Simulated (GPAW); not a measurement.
# 1 ML Fe on Mo(001), 3 substrate layers: parallel, opposed and spinless runs

Aim: find out whether 1 ML Fe on Mo(001), 3 substrate layers carries moments, and which collinear order costs least.

Calculated with GPAW 26.7.0; PBE; plane waves with GPAW's PAW setups, scalar-relativistic.

Report form: the programs' logs are mostly left out.

### 1. The starting structure

The cell holds 4 atoms: 3 Mo and 1 Fe. Cell: a = 3.147 Å, b = 3.147 Å, c = 18.535 Å, α = 90.0°, β = 90.0°, γ = 90.0°. pseudomorphic film on the substrate's lattice, hard-sphere layer spacings, unrelaxed, 14 A of vacuum. Vacuum lies along c.

### 2. Start 1: ferro +

Parallel moments need no larger cell; this start tests for a ferromagnetic state only.

order1.py

```python
import json
import numpy as np
from ase import Atoms
from ase.parallel import paropen, parprint
from gpaw import GPAW

atoms = Atoms(['Mo', 'Mo', 'Mo', 'Fe'],
    cell=[[3.14683, 0.0, 0.0],
         [0.0, 3.14683, 0.0],
         [0.0, 0.0, 18.534941]],
    scaled_positions=[[0.0, 0.0, 0.377665],
         [0.5, 0.5, 0.462554],
         [0.0, 0.0, 0.547443],
         [0.5, 0.5, 0.622335]],
    pbc=True,
    magmoms=[0.0, 0.0, 0.0, 2.8])
atoms.calc = GPAW(mode={'name': 'pw', 'ecut': 500},
    xc='PBE',
    kpts={'size': (10, 10, 1), 'gamma': True},
    occupations={'name': 'fermi-dirac', 'width': 0.05},
    convergence={'density': 1e-05, 'energy': 1e-05},
    maxiter=250,
    symmetry={'tolerance': 1e-4},
    txt='order1.txt')
e = atoms.get_potential_energy(force_consistent=True)
res = {'free_energy': e, 'energy_sigma0': atoms.get_potential_energy(), 'fermi_energy': atoms.calc.get_fermi_level()}
res['moments'] = atoms.get_magnetic_moments().tolist()
res['total'] = atoms.get_magnetic_moment()
parprint('site moments (muB):', np.round(res['moments'], 3))
parprint(f"total moment: {res['total']:.3f} muB")
parprint(f'free energy: {e:.6f} eV')
atoms.calc.write('order1.gpw')
with paropen('results.json', 'w') as f:
    json.dump(res, f)
```

On the command line:

```bash
OMP_NUM_THREADS=1 mpirun -n 8 gpaw python order1.py > order1.log
```

Elapsed: 39 s, on 8 MPI ranks of AMD EPYC 7B13 (Zen 3), shared host; peak memory 2 GiB; 5.2 min of CPU time.

Spin moment in the augmentation sphere by atom:

| atom | spin moment in the augmentation sphere (μB) |
| --- | --- |
| Mo1 | -0.57 |
| Mo2 | 0.11 |
| Mo3 | -0.28 |
| Fe4 | 2.53 |

This step gave:

```
magnetization : 1.748 μB
final state   : ferrimagnetic
```

After 24 cycles the largest moment stands at 2.53 μB.

### 3. Start 2: antiferro q=(0,1/2,0) +-

Another pattern of signs weighs the neighbour shells otherwise.

This order needs a doubled cell of 8 atoms. Its mesh is chosen so that both cells sample the same points.

order2.py

```python
import json
import numpy as np
from ase import Atoms
from ase.parallel import paropen, parprint
from gpaw import GPAW

atoms = Atoms(['Mo', 'Mo', 'Mo', 'Mo', 'Mo', 'Mo', 'Fe', 'Fe'],
    cell=[[3.14683, 0.0, 0.0],
         [0.0, 6.29366, 0.0],
         [0.0, 0.0, 18.534941]],
    scaled_positions=[[0.0, 0.0, 0.377665],
         [0.0, 0.5, 0.377665],
         [0.5, 0.25, 0.462554],
         [0.5, 0.75, 0.462554],
         [0.0, 0.0, 0.547443],
         [0.0, 0.5, 0.547443],
         [0.5, 0.25, 0.622335],
         [0.5, 0.75, 0.622335]],
    pbc=True,
    magmoms=[0.0, 0.0, 0.0, 0.0, 0.0, 0.0, 2.8, -2.8])
atoms.calc = GPAW(mode={'name': 'pw', 'ecut': 500},
    xc='PBE',
    kpts={'size': (10, 5, 1), 'gamma': True},
    occupations={'name': 'fermi-dirac', 'width': 0.05},
    convergence={'density': 1e-05, 'energy': 1e-05},
    maxiter=250,
    symmetry={'tolerance': 1e-4},
    txt='order2.txt')
e = atoms.get_potential_energy(force_consistent=True)
res = {'free_energy': e, 'energy_sigma0': atoms.get_potential_energy(), 'fermi_energy': atoms.calc.get_fermi_level()}
res['moments'] = atoms.get_magnetic_moments().tolist()
res['total'] = atoms.get_magnetic_moment()
parprint('site moments (muB):', np.round(res['moments'], 3))
parprint(f"total moment: {res['total']:.3f} muB")
parprint(f'free energy: {e:.6f} eV')
atoms.calc.write('order2.gpw')
with paropen('results.json', 'w') as f:
    json.dump(res, f)
```

On the command line:

```bash
OMP_NUM_THREADS=1 mpirun -n 8 gpaw python order2.py > order2.log
```

It took 2.1 min on 8 MPI ranks; peak memory 2.4 GiB.

Spin moment in the augmentation sphere by atom:

| atom | spin moment in the augmentation sphere (μB) |
| --- | --- |
| Mo1 | 0.00 |
| Mo2 | 0.00 |
| Mo3 | 0.00 |
| Mo4 | 0.00 |
| Mo5 | 0.00 |
| Mo6 | 0.00 |
| Fe7 | 2.58 |
| Fe8 | -2.58 |

Read from the output:

- magnetization: 0 μB
- final state: antiferromagnetic

It lies 60.1 meV a seeded atom under the first start, and its largest moment is 2.58 μB against 2.53 μB.

### 4. Run 3 (antiferro q=(1/2,1/2,0) +-)

Reversing part of the moments tests the sign of the couplings between them.

The cell is doubled to 8 atoms to hold this order. Its mesh is chosen so that both cells sample the same points.

order3.py

```python
import json
import numpy as np
from ase import Atoms
from ase.parallel import paropen, parprint
from gpaw import GPAW

atoms = Atoms(['Mo', 'Mo', 'Mo', 'Mo', 'Mo', 'Mo', 'Fe', 'Fe'],
    cell=[[6.29366, 0.0, 0.0],
         [3.14683, 3.14683, 0.0],
         [0.0, 0.0, 18.534941]],
    scaled_positions=[[0.0, 0.0, 0.377665],
         [0.5, 0.0, 0.377665],
         [0.0, 0.5, 0.462554],
         [0.5, 0.5, 0.462554],
         [0.0, 0.0, 0.547443],
         [0.5, 0.0, 0.547443],
         [0.0, 0.5, 0.622335],
         [0.5, 0.5, 0.622335]],
    pbc=True,
    magmoms=[0.0, 0.0, 0.0, 0.0, 0.0, 0.0, 2.8, -2.8])
atoms.calc = GPAW(mode={'name': 'pw', 'ecut': 500},
    xc='PBE',
    kpts={'size': (5, 10, 1), 'gamma': True},
    occupations={'name': 'fermi-dirac', 'width': 0.05},
    convergence={'density': 1e-05, 'energy': 1e-05},
    maxiter=250,
    symmetry={'tolerance': 1e-4},
    txt='order3.txt')
e = atoms.get_potential_energy(force_consistent=True)
res = {'free_energy': e, 'energy_sigma0': atoms.get_potential_energy(), 'fermi_energy': atoms.calc.get_fermi_level()}
res['moments'] = atoms.get_magnetic_moments().tolist()
res['total'] = atoms.get_magnetic_moment()
parprint('site moments (muB):', np.round(res['moments'], 3))
parprint(f"total moment: {res['total']:.3f} muB")
parprint(f'free energy: {e:.6f} eV')
atoms.calc.write('order3.gpw')
with paropen('results.json', 'w') as f:
    json.dump(res, f)
```

On the command line:

```bash
OMP_NUM_THREADS=1 mpirun -n 8 gpaw python order3.py > order3.log
```

Elapsed: 3.2 min, on 8 MPI ranks; peak memory 3.7 GiB; 25 min of CPU time.

Spin moment in the augmentation sphere by atom:

| atom | spin moment in the augmentation sphere (μB) |
| --- | --- |
| Mo1 | 0.00 |
| Mo2 | 0.00 |
| Mo3 | 0.03 |
| Mo4 | -0.03 |
| Mo5 | 0.00 |
| Mo6 | 0.00 |
| Fe7 | 2.60 |
| Fe8 | -2.60 |

Read from the output:

```
magnetization : 0 μB
final state   : antiferromagnetic
```

It lies 136 meV a seeded atom under the first start, and its largest moment is 2.60 μB against 2.53 μB.

### 5. Order 4, typed as no spin polarisation

A run without seeds gives the energy of the state without moments.

nospin.py

```python
import json
import numpy as np
from ase import Atoms
from ase.parallel import paropen, parprint
from gpaw import GPAW

atoms = Atoms(['Mo', 'Mo', 'Mo', 'Fe'],
    cell=[[3.14683, 0.0, 0.0],
         [0.0, 3.14683, 0.0],
         [0.0, 0.0, 18.534941]],
    scaled_positions=[[0.0, 0.0, 0.377665],
         [0.5, 0.5, 0.462554],
         [0.0, 0.0, 0.547443],
         [0.5, 0.5, 0.622335]],
    pbc=True)
atoms.calc = GPAW(mode={'name': 'pw', 'ecut': 500},
    xc='PBE',
    kpts={'size': (10, 10, 1), 'gamma': True},
    occupations={'name': 'fermi-dirac', 'width': 0.05},
    convergence={'density': 1e-05, 'energy': 1e-05},
    maxiter=250,
    symmetry={'tolerance': 1e-4},
    txt='nospin.txt')
e = atoms.get_potential_energy(force_consistent=True)
res = {'free_energy': e, 'energy_sigma0': atoms.get_potential_energy(), 'fermi_energy': atoms.calc.get_fermi_level()}
parprint(f'free energy: {e:.6f} eV')
atoms.calc.write('nospin.gpw')
with paropen('results.json', 'w') as f:
    json.dump(res, f)
```

On the command line:

```bash
OMP_NUM_THREADS=1 mpirun -n 8 gpaw python nospin.py > nospin.log
```

Wall time 19 s (8 MPI ranks); peak memory 1.7 GiB.

This step gave:

* final state: non-magnetic (no spin polarisation)

It lies 389 meV a seeded atom over the first start.

### 6. The states side by side

These are free energies at a smearing of 0.05 eV, so its entropy term is in the differences. They are divided by the number of seeded atoms, so that cells of unlike size compare. Wavevectors q in the names are fractions of the reciprocal vectors of the first run's cell.

Orders:

| start | final state | typed order kept | energy over the lowest (meV a seeded atom) | largest site moment (μB) | net moment (μB a primitive cell) | mesh matched | CPU time (s) |
| --- | --- | --- | --- | --- | --- | --- | --- |
| ferro + | ferrimagnetic | yes | 136 | 2.535 | 1.748 | yes | 309.3 |
| antiferro q=(0,1/2,0) +- | antiferromagnetic | yes | 75.92 | 2.576 | 0 | yes | 1012 |
| antiferro q=(1/2,1/2,0) +- | antiferromagnetic | yes | 0 | 2.601 | 0 | yes | 1518 |
| no spin polarisation | non-magnetic | - | 524.6 | 0 | 0 | yes | 148.6 |

### 7. Summary of results

| Quantity | Value |
| --- | --- |
| lowest state found | antiferromagnetic (typed antiferro q=(1/2,1/2,0) +-) |
| largest site moment | 2.60 μB |
| next state | antiferromagnetic, 75.9 meV a seeded atom higher |
| energy gained by spin polarisation | 525 meV a seeded atom |

The lowest state found is antiferromagnetic, reached from the start antiferro q=(1/2,1/2,0) +-, with moments up to 2.60 μB. The next state costs 76 meV a seeded atom. This is the lowest of 4 finished starts, no proof of the ground state.

[Logs and program files are shortened in this print: banners, set-up blocks, solver, clock and traceback lines can be left out without a mark of their own.]

[Logs are printed without paths, hosts, clocks, repeated set-up lines and the standing remarks that a program may print on its own settings, such as how far it seeks lower states.]

[Hosts, paths, dates, database ids (printed as entryN), source tags and the programs' standing remarks are cut or masked in the printed files.]

[Where a cell is said to come from a database of computed structures, the database is the Materials Project.]
